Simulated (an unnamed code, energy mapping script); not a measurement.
# VS2 in the CdI2 structure: exchange couplings from total energies

Aim: the exchange couplings of VS2 in the CdI2 structure from the energies of a few collinear orders, and the ordering temperature that they give.

Main program and level: unnamed code; PBE with U = 3.52 eV on V d, ortho-atomic projectors; plane waves, U on orthogonalised atomic orbitals unless named otherwise, collinear spin, no spin–orbit coupling.

Report form: the programs' logs are mostly left out.

In doubt: warnings of the run leave room for a lower electronic state (steps 3, 9), so energies may not be the lowest and differences between runs may mislead.

## (1) Starting point

It takes space group P-3m1 (No. 164, trigonal). Conventional cell: a = 3.239 Å, b = 3.239 Å, c = 5.319 Å, α = 90.00°, β = 90.00°, γ = 120.00°. Nearest to V lie 6 S at 2.35 Å. Nearest to S lie 3 V at 2.35 Å. CdI2 prototype, lattice guessed from radii. Farther neighbours and most contacts between anions are not listed.

This cell was built for the study (CdI2 prototype, lattice guessed from radii), not taken from an experiment; the compound need not form in this structure.

The cell was relaxed beforehand in the unnamed code under PBEsol with U = 3.2 eV on V d, ortho-atomic projectors, D3(BJ) dispersion, from parallel moments.

A Hubbard U penalises fractional filling of the shell. It raises the cost of virtual hops to the neighbours, so couplings that rest on such hops usually weaken.

## (2) Seed run in the crystal's own cell

A corrected shell can settle in several orbital fillings. One parallel run, with an occupation width a fifth wider than the orders use, therefore is to supply the occupation matrices. All orders start from them.

File input.yaml:

```yaml
crystal:
  lattice:
    - [3.238869473, 2.7548e-05, 0.0]
    - [-1.619458594, 2.80492947, 0.0]
    - [0.0, 0.0, 5.318783463]
  atoms:
    - { symbol: V, position: [0.0, 0.0, 0.0], spin: 2.0 }
    - { symbol: S, position: [0.333333333, 0.666666667, 0.269072003] }
    - { symbol: S, position: [0.666666667, 0.333333333, 0.730927997] }
magnetization:
  spin_polarized: true
kpoints:
  mp_grid: { grid: [11, 11, 6] }
hamiltonian:
  xc: pbe
  hubbard:
    sites: [{ species: V, l: d, u_eff: 3.52 }]
    projectors: ortho-atomic
scf:
  occupations: { method: fermi_dirac, width: 0.06 }
output:
  eigenvalues: true
```

Command:

```bash
dft run input.yaml --threads 4 --pin off --max-ram 8192MiB --backend cpu --events-out ev --progress --plain --runs-dir out
```

The job ended after 83 s (4 threads of Arm Neoverse N1, shared host; peak memory 1.1 GiB; 4.8 min of CPU time).

Read from the output:

| Quantity | Value |
| --- | --- |
| final state | ferromagnetic |
| electrons in the corrected shells | 3.720 e |
| largest moment | 1.253 μB |

## (3) Parallel start in cell A (6 atoms)

Each cell gets its own parallel run on the same mesh, so that most of the mesh error cancels in the differences.

File input.yaml:

```yaml
crystal:
  lattice:
    - [-3.238869473, -2.7548e-05, 0.0]
    - [-4.7715e-05, 5.609886488, 0.0]
    - [1.619458594, -2.80492947, -5.318783463]
  atoms:
    - { symbol: V, position: [0.0, 0.0, 0.0], spin: 2.0 }
    - { symbol: V, position: [0.5, 0.5, 0.0], spin: 2.0 }
    - { symbol: S, position: [0.865463999, 0.198797332, 0.730927997] }
    - { symbol: S, position: [0.365463999, 0.698797332, 0.730927997] }
    - { symbol: S, position: [0.134536001, 0.801202668, 0.269072003] }
    - { symbol: S, position: [0.634536001, 0.301202668, 0.269072003] }
magnetization:
  spin_polarized: true
kpoints:
  mp_grid: { grid: [10, 7, 10] }
hamiltonian:
  xc: pbe
  hubbard:
    sites:
      - { species: V, l: d, u_eff: 3.52 }
      - { site: 0, l: d, u_eff: 3.52, starting_ns: [{ spin: up, occupation_matrix: v1_major }, { spin: down, occupation_matrix: v1_minor }] }
      - { site: 1, l: d, u_eff: 3.52, starting_ns: [{ spin: up, occupation_matrix: v1_major }, { spin: down, occupation_matrix: v1_minor }] }
    projectors: ortho-atomic
    occupation_matrices:
      v1_major:
        matrix:
          - [0.879, 0.0, 0.0, 0.0, 0.0]
          - [0.0, 0.499, 0.0, 0.0, 0.009]
          - [0.0, 0.0, 0.499, 0.009, 0.0]
          - [0.0, 0.0, 0.009, 0.381, 0.0]
          - [0.0, 0.009, 0.0, 0.0, 0.381]
      v1_minor:
        matrix:
          - [0.1, 0.0, 0.0, 0.0, 0.0]
          - [0.0, 0.275, 0.0, 0.0, 0.111]
          - [0.0, 0.0, 0.275, 0.111, 0.0]
          - [0.0, 0.0, 0.111, 0.215, 0.0]
          - [0.0, 0.111, 0.0, 0.0, 0.215]
scf:
  occupations: { method: fermi_dirac, width: 0.05 }
output:
  eigenvalues: true
```

It took 5.3 min on 4 threads; peak memory 1.9 GiB.

Spin moment in the sphere by atom:

| atom | spin moment in the sphere (μB) |
| --- | --- |
| V1 | 1.25 |
| V2 | 1.25 |
| S3 | -0.18 |
| S4 | -0.18 |
| S5 | -0.18 |
| S6 | -0.18 |

The run ends ferromagnetic.

## (4) Compensated +− start in cell A (6 atoms)

Reversing part of the moments probes the couplings between the two sets.

input.yaml: that of step 3 with these lines changed.

```diff
@@ -7,3 +7,3 @@
     - { symbol: V, position: [0.0, 0.0, 0.0], spin: 2.0 }
-    - { symbol: V, position: [0.5, 0.5, 0.0], spin: 2.0 }
+    - { symbol: V, position: [0.5, 0.5, 0.0], spin: -2.0 }
     - { symbol: S, position: [0.865463999, 0.198797332, 0.730927997] }
@@ -22,3 +22,3 @@
       - { site: 0, l: d, u_eff: 3.52, starting_ns: [{ spin: up, occupation_matrix: v1_major }, { spin: down, occupation_matrix: v1_minor }] }
-      - { site: 1, l: d, u_eff: 3.52, starting_ns: [{ spin: up, occupation_matrix: v1_major }, { spin: down, occupation_matrix: v1_minor }] }
+      - { site: 1, l: d, u_eff: 3.52, starting_ns: [{ spin: up, occupation_matrix: v1_minor }, { spin: down, occupation_matrix: v1_major }] }
     projectors: ortho-atomic
```

Wall time 12 min (4 threads); peak memory 3.3 GiB.

The run was stopped unfinished when the time set aside for it ran out, so what it printed is not taken as a result.

## (5) Run 3 (parallel; cell B, 6 atoms)

A new cell needs its own zero of energy.

This run holds the same structure in another cell (b 5.610 → 3.239 Å, c 6.227 → 10.638 Å, α 116.8 → 90.0°, β 105.1 → 90.0°, γ 90.0 → 120.0°).

File input.yaml:

```yaml
crystal:
  lattice:
    - [3.238869473, 2.7548e-05, 0.0]
    - [-1.619458594, 2.80492947, 0.0]
    - [0.0, 0.0, 10.637566926]
  atoms:
    - { symbol: V, position: [0.0, 0.0, 0.0], spin: 2.0 }
    - { symbol: V, position: [0.0, 0.0, 0.5], spin: 2.0 }
    - { symbol: S, position: [0.333333333, 0.666666667, 0.134536002] }
    - { symbol: S, position: [0.333333333, 0.666666667, 0.634536002] }
    - { symbol: S, position: [0.666666667, 0.333333333, 0.365463998] }
    - { symbol: S, position: [0.666666667, 0.333333333, 0.865463998] }
magnetization:
  spin_polarized: true
kpoints:
  mp_grid: { grid: [11, 11, 3] }
hamiltonian:
  xc: pbe
  hubbard:
    sites:
      - { species: V, l: d, u_eff: 3.52 }
      - { site: 0, l: d, u_eff: 3.52, starting_ns: [{ spin: up, occupation_matrix: v1_major }, { spin: down, occupation_matrix: v1_minor }] }
      - { site: 1, l: d, u_eff: 3.52, starting_ns: [{ spin: up, occupation_matrix: v1_major }, { spin: down, occupation_matrix: v1_minor }] }
    projectors: ortho-atomic
    occupation_matrices:
      v1_major:
        matrix:
          - [0.879, 0.0, 0.0, 0.0, 0.0]
          - [0.0, 0.499, 0.0, 0.0, 0.009]
          - [0.0, 0.0, 0.499, 0.009, 0.0]
          - [0.0, 0.0, 0.009, 0.381, 0.0]
          - [0.0, 0.009, 0.0, 0.0, 0.381]
      v1_minor:
        matrix:
          - [0.1, 0.0, 0.0, 0.0, 0.0]
          - [0.0, 0.275, 0.0, 0.0, 0.111]
          - [0.0, 0.0, 0.275, 0.111, 0.0]
          - [0.0, 0.0, 0.111, 0.215, 0.0]
          - [0.0, 0.111, 0.0, 0.0, 0.215]
scf:
  occupations: { method: fermi_dirac, width: 0.05 }
output:
  eigenvalues: true
```

It took 24 s on 4 threads; peak memory 0.64 GiB.

The run ends ferromagnetic. For each magnetic atom its energy differs from the parallel run of the first cell by -0.71 meV, an error that one common reference would have brought in.

## (6) Order 4: compensated +−, cell B of 6 atoms

This order reverses 0 of the 6 neighbours at 3.24 Å and 2 of the 2 neighbours at 5.32 Å, counted for an average magnetic atom.

input.yaml: that of step 5 with these lines changed.

```diff
@@ -7,3 +7,3 @@
     - { symbol: V, position: [0.0, 0.0, 0.0], spin: 2.0 }
-    - { symbol: V, position: [0.0, 0.0, 0.5], spin: 2.0 }
+    - { symbol: V, position: [0.0, 0.0, 0.5], spin: -2.0 }
     - { symbol: S, position: [0.333333333, 0.666666667, 0.134536002] }
@@ -22,3 +22,3 @@
       - { site: 0, l: d, u_eff: 3.52, starting_ns: [{ spin: up, occupation_matrix: v1_major }, { spin: down, occupation_matrix: v1_minor }] }
-      - { site: 1, l: d, u_eff: 3.52, starting_ns: [{ spin: up, occupation_matrix: v1_major }, { spin: down, occupation_matrix: v1_minor }] }
+      - { site: 1, l: d, u_eff: 3.52, starting_ns: [{ spin: up, occupation_matrix: v1_minor }, { spin: down, occupation_matrix: v1_major }] }
     projectors: ortho-atomic
```

It took 15 s on 4 threads; peak memory 0.63 GiB; 47 s of CPU time.

The run ends antiferromagnetic, 11.70 meV a magnetic atom above the parallel order of its cell, a difference that unlike orbital or electronic states can set, not exchange alone (energies taken at zero occupation width, not the printed F).

## (7) Parallel start in cell C (6 atoms)

This run holds the same structure in another cell (b 3.239 → 5.319 Å, c 10.638 → 5.610 Å, γ 120.0 → 90.0°).

File input.yaml:

```yaml
crystal:
  lattice:
    - [-3.238869473, -2.7548e-05, 0.0]
    - [0.0, 0.0, -5.318783463]
    - [4.7715e-05, -5.609886488, 0.0]
  atoms:
    - { symbol: V, position: [0.5, 0.0, 0.5], spin: 2.0 }
    - { symbol: V, position: [0.0, 0.0, 0.0], spin: 2.0 }
    - { symbol: S, position: [0.500000001, 0.730927997, 0.166666666] }
    - { symbol: S, position: [0.0, 0.730927997, 0.666666666] }
    - { symbol: S, position: [0.0, 0.269072003, 0.333333334] }
    - { symbol: S, position: [0.499999999, 0.269072003, 0.833333334] }
magnetization:
  spin_polarized: true
kpoints:
  mp_grid: { grid: [10, 6, 6] }
hamiltonian:
  xc: pbe
  hubbard:
    sites:
      - { species: V, l: d, u_eff: 3.52 }
      - { site: 0, l: d, u_eff: 3.52, starting_ns: [{ spin: up, occupation_matrix: v1_major }, { spin: down, occupation_matrix: v1_minor }] }
      - { site: 1, l: d, u_eff: 3.52, starting_ns: [{ spin: up, occupation_matrix: v1_major }, { spin: down, occupation_matrix: v1_minor }] }
    projectors: ortho-atomic
    occupation_matrices:
      v1_major:
        matrix:
          - [0.879, 0.0, 0.0, 0.0, 0.0]
          - [0.0, 0.499, 0.0, 0.0, 0.009]
          - [0.0, 0.0, 0.499, 0.009, 0.0]
          - [0.0, 0.0, 0.009, 0.381, 0.0]
          - [0.0, 0.009, 0.0, 0.0, 0.381]
      v1_minor:
        matrix:
          - [0.1, 0.0, 0.0, 0.0, 0.0]
          - [0.0, 0.275, 0.0, 0.0, 0.111]
          - [0.0, 0.0, 0.275, 0.111, 0.0]
          - [0.0, 0.0, 0.111, 0.215, 0.0]
          - [0.0, 0.111, 0.0, 0.0, 0.215]
scf:
  occupations: { method: fermi_dirac, width: 0.05 }
output:
  eigenvalues: true
```

Wall time 7.9 min (4 threads); peak memory 1.2 GiB.

The run ends ferromagnetic. For each magnetic atom its energy differs from the parallel run of the first cell by -0.53 meV, an error that one common reference would have brought in.

## (8) Compensated +− start in cell C (6 atoms)

This order reverses 4 of the 6 neighbours at 3.24 Å and 0 of the 2 neighbours at 5.32 Å, counted for an average magnetic atom.

input.yaml: that of step 7 with these lines changed.

```diff
@@ -7,3 +7,3 @@
     - { symbol: V, position: [0.5, 0.0, 0.5], spin: 2.0 }
-    - { symbol: V, position: [0.0, 0.0, 0.0], spin: 2.0 }
+    - { symbol: V, position: [0.0, 0.0, 0.0], spin: -2.0 }
     - { symbol: S, position: [0.500000001, 0.730927997, 0.166666666] }
@@ -22,3 +22,3 @@
       - { site: 0, l: d, u_eff: 3.52, starting_ns: [{ spin: up, occupation_matrix: v1_major }, { spin: down, occupation_matrix: v1_minor }] }
-      - { site: 1, l: d, u_eff: 3.52, starting_ns: [{ spin: up, occupation_matrix: v1_major }, { spin: down, occupation_matrix: v1_minor }] }
+      - { site: 1, l: d, u_eff: 3.52, starting_ns: [{ spin: up, occupation_matrix: v1_minor }, { spin: down, occupation_matrix: v1_major }] }
     projectors: ortho-atomic
```

Wall time 1.9 min (4 threads); peak memory 1.1 GiB; 6.8 min of CPU time.

The run ends antiferromagnetic, 51.38 meV a magnetic atom below the parallel order of its cell, a difference that unlike orbital or electronic states can set, not exchange alone (energies taken at zero occupation width, not the printed F).

## (9) Run 7 (parallel; cell D, 9 atoms)

The parallel order again, as the reference for this cell.

File input.yaml:

```yaml
crystal:
  lattice:
    - [-3.238869473, -2.7548e-05, 0.0]
    - [0.0, 0.0, -5.318783463]
    - [1.619506309, -8.414815958, 0.0]
  atoms:
    - { symbol: V, position: [0.333333333, 0.0, 0.666666667], spin: 2.0 }
    - { symbol: V, position: [0.666666667, 0.0, 0.333333333], spin: 2.0 }
    - { symbol: V, position: [0.0, 0.0, 0.0], spin: 2.0 }
    - { symbol: S, position: [0.222222223, 0.730927997, 0.444444444] }
    - { symbol: S, position: [0.555555556, 0.730927997, 0.111111111] }
    - { symbol: S, position: [0.888888889, 0.730927997, 0.777777778] }
    - { symbol: S, position: [0.777777777, 0.269072003, 0.555555556] }
    - { symbol: S, position: [0.111111111, 0.269072003, 0.222222222] }
    - { symbol: S, position: [0.444444444, 0.269072003, 0.888888889] }
magnetization:
  spin_polarized: true
kpoints:
  mp_grid: { grid: [10, 6, 10] }
hamiltonian:
  xc: pbe
  hubbard:
    sites:
      - { species: V, l: d, u_eff: 3.52 }
      - { site: 0, l: d, u_eff: 3.52, starting_ns: [{ spin: up, occupation_matrix: v1_major }, { spin: down, occupation_matrix: v1_minor }] }
      - { site: 1, l: d, u_eff: 3.52, starting_ns: [{ spin: up, occupation_matrix: v1_major }, { spin: down, occupation_matrix: v1_minor }] }
      - { site: 2, l: d, u_eff: 3.52, starting_ns: [{ spin: up, occupation_matrix: v1_major }, { spin: down, occupation_matrix: v1_minor }] }
    projectors: ortho-atomic
    occupation_matrices:
      v1_major:
        matrix:
          - [0.879, 0.0, 0.0, 0.0, 0.0]
          - [0.0, 0.499, 0.0, 0.0, 0.009]
          - [0.0, 0.0, 0.499, 0.009, 0.0]
          - [0.0, 0.0, 0.009, 0.381, 0.0]
          - [0.0, 0.009, 0.0, 0.0, 0.381]
      v1_minor:
        matrix:
          - [0.1, 0.0, 0.0, 0.0, 0.0]
          - [0.0, 0.275, 0.0, 0.0, 0.111]
          - [0.0, 0.0, 0.275, 0.111, 0.0]
          - [0.0, 0.0, 0.111, 0.215, 0.0]
          - [0.0, 0.111, 0.0, 0.0, 0.215]
scf:
  occupations: { method: fermi_dirac, width: 0.05 }
output:
  eigenvalues: true
```

Elapsed: 7.2 min, on 4 threads; peak memory 3.3 GiB.

The run ends ferromagnetic. For each magnetic atom its energy differs from the parallel run of the first cell by -0.44 meV, an error that one common reference would have brought in.

## (10) Order 8: uncompensated ++−, cell D of 9 atoms

input.yaml: that of step 9 with these lines changed.

```diff
@@ -8,3 +8,3 @@
     - { symbol: V, position: [0.666666667, 0.0, 0.333333333], spin: 2.0 }
-    - { symbol: V, position: [0.0, 0.0, 0.0], spin: 2.0 }
+    - { symbol: V, position: [0.0, 0.0, 0.0], spin: -2.0 }
     - { symbol: S, position: [0.222222223, 0.730927997, 0.444444444] }
@@ -26,3 +26,3 @@
       - { site: 1, l: d, u_eff: 3.52, starting_ns: [{ spin: up, occupation_matrix: v1_major }, { spin: down, occupation_matrix: v1_minor }] }
-      - { site: 2, l: d, u_eff: 3.52, starting_ns: [{ spin: up, occupation_matrix: v1_major }, { spin: down, occupation_matrix: v1_minor }] }
+      - { site: 2, l: d, u_eff: 3.52, starting_ns: [{ spin: up, occupation_matrix: v1_minor }, { spin: down, occupation_matrix: v1_major }] }
     projectors: ortho-atomic
```

Elapsed: 11 min, on 4 threads; peak memory 3.3 GiB.

The run was stopped unfinished when the time set aside for it ran out, so what it printed is not taken as a result.

## (11) From energies to couplings

Each energy difference is a sum of couplings weighted by the pairs that the order reverses. A few near shells are fitted to the differences by least squares. Energies are those extrapolated to zero occupation width, not the free energies F.

The orders that converged (zero: parallel moments in the same cell):

| order | atoms | energy (meV a magnetic atom) | moments (μB) | moments kept as typed | opposed neighbours at 3.24, 5.32 Å |
| --- | --- | --- | --- | --- | --- |
| parallel in cell A | 6 | 0.00 | 1.25 | yes | 0, 0 |
| parallel in cell B | 6 | 0.00 | 1.25 | yes | 0, 0 |
| compensated +− in cell B | 6 | 11.70 | 1.25 | yes | 0, 2 |
| parallel in cell C | 6 | 0.00 | 1.25 | yes | 0, 0 |
| compensated +− in cell C | 6 | -51.38 | 1.38 | yes | 4, 0 |
| parallel in cell D | 9 | 0.00 | 1.25 | yes | 0, 0 |

Couplings from the energies, with E = −Σ J e·e over ordered pairs:

| pair | distance (Å) | neighbours | J (meV) |
| --- | --- | --- | --- |
| V–V | 3.24 | 6 | -6.42 |
| V–V | 5.32 | 2 | 2.92 |

## (12) Outcome

```yaml
couplings: not to be trusted
```

Between the runs the occupations of the corrected shell change by more than 0.2 electrons in one orbital, or the parallel runs differ in their moments. Whether a run was caught in another orbital state or the shell answers to the reversal itself, the energy differences hold more than the exchange of fixed moments, so a Heisenberg reading is in doubt. The cell was built from a prototype and relaxed; a distortion that needs a larger cell, or another structure that the compound may prefer, is not captured.

[Logs and program files are shortened in this print: banners, set-up blocks, solver, clock and traceback lines can be left out without a mark of their own.]

[Logs are printed without paths, hosts, clocks, repeated set-up lines and the standing remarks that a program may print on its own settings, such as how far it seeks lower states.]

[Hosts, paths, dates, database ids (printed as entryN), source tags and the programs' standing remarks are cut or masked in the printed files.]

[Where a cell is said to come from a database of computed structures, the database is the Materials Project.]
